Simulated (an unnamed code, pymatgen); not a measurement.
# Powder indexing, worked

A single-phase powder gives the lines below with neutrons of λ = 1.622 Å. It contains Hf, Ru and Mg. Its calculated density is 11.53 g/cm³.

Simulated with pymatgen: kinematic powder neutron diffraction, constant wavelength, bound coherent scattering lengths of natural elements, Lorentz factor 1/(sin² θ cos θ), nuclear scattering alone; no thermal factor. Listed are lines of intensity 0.1 or more between 5° and 65°.

```
2θ (°)   d (Å)      I
19.723  4.7354    1.9
22.275  4.1984    0.6
35.034  2.6945    8.0
36.094  2.6178  100.0
40.062  2.3677   12.2
40.523  2.3419   32.8
45.034  2.1177   50.1
45.453  2.0992   39.1
46.313  2.0624    0.2
54.256  1.7786    2.0
55.012  1.7560    1.2
55.737  1.7350    0.1
57.947  1.6742    1.0
58.298  1.6650    1.2
61.833  1.5785    5.8
62.866  1.5551   29.0
63.534  1.5405   38.7
```

**Task.** Index the lines, give the cell and say what the absences tell of the space group.

A cell with tetragonal axes accounts for every line: 1/d² = (h² + k²)/a² + l²/c². Least squares over the listed lines gives 1/a² = 0.022297 and 1/c² = 0.034435 Å⁻².

| 2θ (°) | 1/d² obs | hkl | 1/d² calc |
| --- | --- | --- | --- |
| 19.723 | 0.04460 | 110 | 0.04459 |
| 22.275 | 0.05673 | 101 | 0.05673 |
| 35.034 | 0.13774 | 002 | 0.13774 |
| 36.094 | 0.14592 | 211 | 0.14592 |
| 40.062 | 0.17838 | 220 | 0.17838 |
| 40.523 | 0.18234 | 112 | 0.18233 |
| 45.034 | 0.22298 | 310 | 0.22297 |
| 45.453 | 0.22692 | 202 | 0.22693 |
| 46.313 | 0.23512 | 301 | 0.23511 |
| 54.256 | 0.31612 | 222 | 0.31612 |
| 55.012 | 0.32430 | 321 | 0.32430 |
| 55.737 | 0.33221 | 103 | 0.33221 |
| 57.947 | 0.35676 | 400 | 0.35676 |
| 58.298 | 0.36071 | 312 | 0.36071 |
| 61.833 | 0.40135 | 330 | 0.40135 |
| 62.866 | 0.41349 | 411 | 0.41349 |
| 63.534 | 0.42140 | 213 | 0.42140 |

Cell: a = 6.6969 Å, c = 5.3889 Å; volume 241.7 Å³.

All indices obey h+k+l=2n, so the lattice is body-centred (I). The space group sets no further condition on zones or rows. Absences alone leave I4, I-4, I4/m, I422, I4mm, I-4m2, I-42m and I4/mmm; intensities must choose among them.

The cell's mass is ρV/1.6605 = 1679 u, which 2 × Hf4MgRu (839.34 u each) matches.

The pattern was computed from this structure, Hf4MgRu, I422 (no. 97):

| site | atom | x | y | z |
| --- | --- | --- | --- | --- |
| 8j | Hf | 0.8397 | 0.6603 | 1/4 |
| 2a | Ru | 0 | 0 | 0 |
| 2b | Mg | 0 | 0 | 1/2 |

The structure is made up (other elements in a known structure type) and was relaxed with DFT (r2SCAN) in that symmetry; it need not be stable.

What the underlying runs cost (Hf4MgRu), all on 4 threads of Intel Xeon Platinum 8581C at 2.10GHz (Emerald Rapids), shared host:

| program | run | level | atoms | k-mesh | cutoff | wall time |
| --- | --- | --- | --- | --- | --- | --- |
| pymatgen | neutron powder pattern | – | – | – | – | 1 s |
| unnamed code | cell relaxation | r2SCAN | 6 | 6×6×6 | 500 eV | 47 s |

[Logs are printed without paths, hosts, clocks, repeated set-up lines and the standing remarks that a program may print on its own settings, such as how far it seeks lower states.]

[A formula made up here can match a known compound.]
